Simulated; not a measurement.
# SrCl (built on the sites of a database entry of CaCl): phonon inputs changed, part 2 of 2

Aim: a phonon run on SrCl (built on the sites of a database entry of CaCl) at the usual settings, then tests of other inputs against it.

DFT PBEsol, scalar-relativistic, plane waves, PAW.

So far, highest optical mode at the zone centre (no LO-TO term) (cm⁻¹): step 2 (zone-centre response) 170; step 3 (response at finite wavevector) 170.

The structure was built from a prototype and need not be the compound's stable phase.

### 4. Test: a smaller cell

The change under test: a smaller cell. A smaller cell should stiffen most modes. Against the base run the input also has a cap on SCF iterations.

Input file input.yaml:

```yaml
crystal:
  lattice:
    - [3.7979253566, 0.0, 0.0]
    - [0.0, 3.7979253566, 0.0]
    - [0.0, 0.0, 7.2879861981]
  atoms:
    - { symbol: Sr, position: [0.0, 0.5, 0.2244345744] }
    - { symbol: Sr, position: [0.5, 0.0, 0.7755654256] }
    - { symbol: Cl, position: [0.0, 0.5, 0.6285641489] }
    - { symbol: Cl, position: [0.5, 0.0, 0.3714358511] }
kpoints:
  mp_grid: { grid: [10, 10, 6] }
hamiltonian:
  xc: pbesol
scf:
  occupations: { method: methfessel_paxton, width: 0.15 }
  max_iter: 100
output:
  eigenvalues: true
phonons:
  method: dfpt
  qmesh: [2, 2, 1]
  temperatures: { t_max: 1000, t_step: 50 }
  qpath:
    path:
      - [[0.0, 0.0, 0.0], [0.0, 0.5, 0.0], [0.5, 0.5, 0.0], [0.0, 0.0, 0.0], [0.0, 0.0, 0.5], [0.0, 0.5, 0.5], [0.5, 0.5, 0.5], [0.0, 0.0, 0.5]]
      - [[0.0, 0.5, 0.0], [0.0, 0.5, 0.5]]
      - [[0.5, 0.5, 0.0], [0.5, 0.5, 0.5]]
    npoints: 10
```

Run with:

```
dft run input.yaml --threads 8 --pin off --max-ram 14336MiB --backend cpu --events-out ev --progress --plain --runs-dir out
```

Numbers of over 12 decimals in the logs are rounded to 6 here.

The program printed:

```text
[...]
Crystal: 4 atoms, lattice volume = 105.124 Å³
Basis set: ecut = 420 eV, 2065 PW (Γ), exchange–correlation on 60×60×100 points (8 copies of the dense FFT grid, shifted against one another)
Bands: 21, of which v1, the nominal top of the filled ones, is band 17 counted from 1 (16 counted from 0)
Symmetry: 16 space group operations
k-points: 84 of 600
[...]
SCF iter   1: F=—  HF=-9112.830079 eV  |F-HF|=—  |Δ(HF+E_count)|=         —  Δρ=3.87e-3  dr2=2.56e-2  ethr=1.77e-3  ⟨swp⟩=10.4  Hψ=11855  notcnv=0
[...]
SCF iter  10: F=-9112.825734 eV  HF=-9112.825734 eV  |F-HF|=1.82e-12  |Δ(HF+E_count)|=  4.73e-11  S|Δr|=    0.00e0  Δρ=7.47e-8  dr2=8.02e-12  ethr=1.00e-12  ⟨swp⟩=5.9  Hψ=11052  notcnv=0
SCF 1 converged in 10 iterations: F = -9112.825734 eV  dr2 = 8.02e-12
[...]
SCF converged after 10 iterations
[...]
Free energy (F): -9112.825734 eV
[...]
Internal energy: -9112.825324 eV  (E = F + TS)
E sigma→0 (E₀):  -9112.825632 eV
Entropy (-TS):   -0.000410 eV (-0.102 meV/atom)
Fermi energy:    9.273565 eV
[...]
--- Band table (eV; the first three rows and the last of 84) ---
  k-point 0: bands = [... 13 lower, 3.4363, 4.1759, 4.1759, 7.4536, 8.6552, 9.6550, 10.8842, 12.4715]
  k-point 1: bands = [... 13 lower, 3.3599, 4.1770, 4.1770, 7.6555, 8.7033, 9.5682, 10.9240, 12.3012]
  k-point 2: bands = [... 13 lower, 3.2178, 4.1794, 4.1794, 8.0997, 8.8374, 9.3609, 10.8606, 12.2189]
  k-point 83: bands = [... 13 lower, 2.8786, 3.6374, 3.6374, 10.0575, 10.0575, 11.7961, 11.7961, 13.0447]
[...]
ASR residual: 7.516e-5 → 0.000e0 eV/Å²; symmetrization residual: 2.536e-6 eV/Å²
  ASR residual per site (eV/Å²): 7.52e-5 7.52e-5 1.07e-5 1.07e-5
[...]
--- Phonons (arbitrary-q DFPT): 3 irreducible q on the 2×2×1 mesh ---
[...]
interpolated dispersion: 93 rows × 12 modes
[...]
```

Elapsed: 47 s, on 8 threads of Arm Neoverse V2, shared host; peak memory 1.2 GiB.

The run finished. A setting was moved off its sound value on purpose, so it serves as a test and not as the result.

The fault put into the input: a cell 5 % too short on each side.

### 5. Test: first element's mass doubled

The change under test: first element's mass doubled. Force constants stay, and frequencies scale with the masses.

input.yaml, as its differences from that of step 4:

```diff
@@ -2,5 +2,5 @@
   lattice:
-    - [3.7979253566, 0.0, 0.0]
-    - [0.0, 3.7979253566, 0.0]
-    - [0.0, 0.0, 7.2879861981]
+    - [3.9978161648, 0.0, 0.0]
+    - [0.0, 3.9978161648, 0.0]
+    - [0.0, 0.0, 7.671564419]
   atoms:
@@ -16,3 +16,2 @@
   occupations: { method: methfessel_paxton, width: 0.15 }
-  max_iter: 100
 output:
@@ -29 +28,2 @@
     npoints: 10
+  masses: [{ species: Sr, mass: 175.24 }]
```

The program printed:

```text
[...]
Crystal: 4 atoms, lattice volume = 122.611 Å³
Basis set: ecut = 420 eV, 2417 PW (Γ), exchange–correlation on 60×60×108 points (8 copies of the dense FFT grid, shifted against one another)
Bands: 21, of which v1, the nominal top of the filled ones, is band 17 counted from 1 (16 counted from 0)
Symmetry: 16 space group operations
k-points: 84 of 600
[...]
SCF iter   1: F=—  HF=-9113.144089 eV  |F-HF|=—  |Δ(HF+E_count)|=         —  Δρ=4.49e-3  dr2=8.63e-2  ethr=1.77e-3  ⟨swp⟩=10.0  Hψ=11382  notcnv=0
[...]
SCF iter  11: F=-9113.123367 eV  HF=-9113.123367 eV  |F-HF|=0.00e0  |Δ(HF+E_count)|=  1.46e-11  S|Δr|=    0.00e0  Δρ=4.10e-8  dr2=2.48e-12  ethr=1.00e-12  ⟨swp⟩=8.4  Hψ=10703  notcnv=0
SCF 1 converged in 11 iterations: F = -9113.123367 eV  dr2 = 2.48e-12
[...]
SCF converged after 11 iterations
[...]
Free energy (F): -9113.123367 eV
[...]
Internal energy: -9113.122886 eV  (E = F + TS)
E sigma→0 (E₀):  -9113.123247 eV
Entropy (-TS):   -0.000481 eV (-0.120 meV/atom)
Fermi energy:    7.734032 eV
[...]
--- Band table (eV; the first three rows and the last of 84) ---
  k-point 0: bands = [... 13 lower, 2.0476, 2.6594, 2.6594, 5.7528, 7.4277, 8.2555, 9.0383, 10.2261]
  k-point 1: bands = [... 13 lower, 1.9915, 2.6602, 2.6602, 5.9195, 7.4701, 8.1833, 8.9409, 10.1665]
  k-point 2: bands = [... 13 lower, 1.8848, 2.6617, 2.6617, 6.2997, 7.5906, 8.0061, 8.6179, 10.2846]
  k-point 83: bands = [... 13 lower, 1.7043, 2.1890, 2.1890, 8.4397, 8.4397, 9.8158, 9.8158, 11.1121]
[...]
ASR residual: 2.440e-5 → 0.000e0 eV/Å²; symmetrization residual: 1.885e-6 eV/Å²
  ASR residual per site (eV/Å²): 2.44e-5 2.44e-5 1.73e-5 1.73e-5
[...]
--- Phonons (arbitrary-q DFPT): 3 irreducible q on the 2×2×1 mesh ---
[...]
interpolated dispersion: 93 rows × 12 modes
[...]
```

It took 57 s on 8 threads; peak memory 1.3 GiB.

This step gave:

| Item | Value |
| --- | --- |
| highest optical mode at the zone centre (no LO-TO term) | 168.7 cm⁻¹ |
| lowest optical zone-centre mode | 44.63 cm⁻¹ |
| lowest mode on the q mesh (acoustic modes at Γ apart) | 44.4 cm⁻¹ |
| highest frequency at a solved wavevector (no LO-TO term at Γ) | 173.2 cm⁻¹ |

Frequencies (cm⁻¹) solved at each irreducible wavevector; negative means imaginary. Frequencies by wavevector, by row:

```csv
q in reciprocal lattice units,star,mode 1,mode 2,mode 3,mode 4,mode 10,mode 11,mode 12
0 0 0,1,0,0,0,44.6,163.5,163.5,168.7
0 -0.5 0,2,44.4,44.4,47.4,47.4,136.3,171.5,171.5
-0.5 -0.5 0,1,52.2,52.2,71.3,71.3,144.1,173.2,173.2
```

With first element's mass doubled the modes on the same q mesh, paired by rank, move by up to 30.8 cm⁻¹.

### 6. Summary of results

| Property | Result |
| --- | --- |
| highest optical mode at the zone centre (no LO-TO term), base | 170 cm⁻¹ |
| lowest optical zone-centre mode, base | 61.7 cm⁻¹ |
| highest optical mode at the zone centre (no LO-TO term), first element's mass doubled | 169 cm⁻¹ |
| lowest optical zone-centre mode, first element's mass doubled | 44.6 cm⁻¹ |

In words: Of the tests that ran, the largest move (67.4 cm⁻¹) comes with a smaller cell. With a smaller cell the modes on the same q mesh, paired by rank, move by up to 67.4 cm⁻¹, and the result is not to be trusted. With first element's mass doubled the modes on the same q mesh, paired by rank, move by up to 30.8 cm⁻¹. The q mesh is too sparse to interpolate, so only the solved wavevectors are given. With no gap, or one that is small against the smearing, the frequencies hang on the k mesh and the smearing, most of all near Kohn anomalies. A phonon run warned that its eigensolver left some bands unconverged in a pass. The starting cell was built on a prototype and not taken from a measurement, so the phase need not exist. These are harmonic frequencies at zero temperature: anharmonic shifts, linewidths and thermal expansion are left out.

[Logs are printed without paths, hosts, clocks, repeated set-up lines and the standing remarks that a program may print on its own settings, such as how far it seeks lower states.]

[Hosts, paths, dates, database ids (printed as entryN), source tags and the programs' standing remarks are cut or masked in the printed files.]
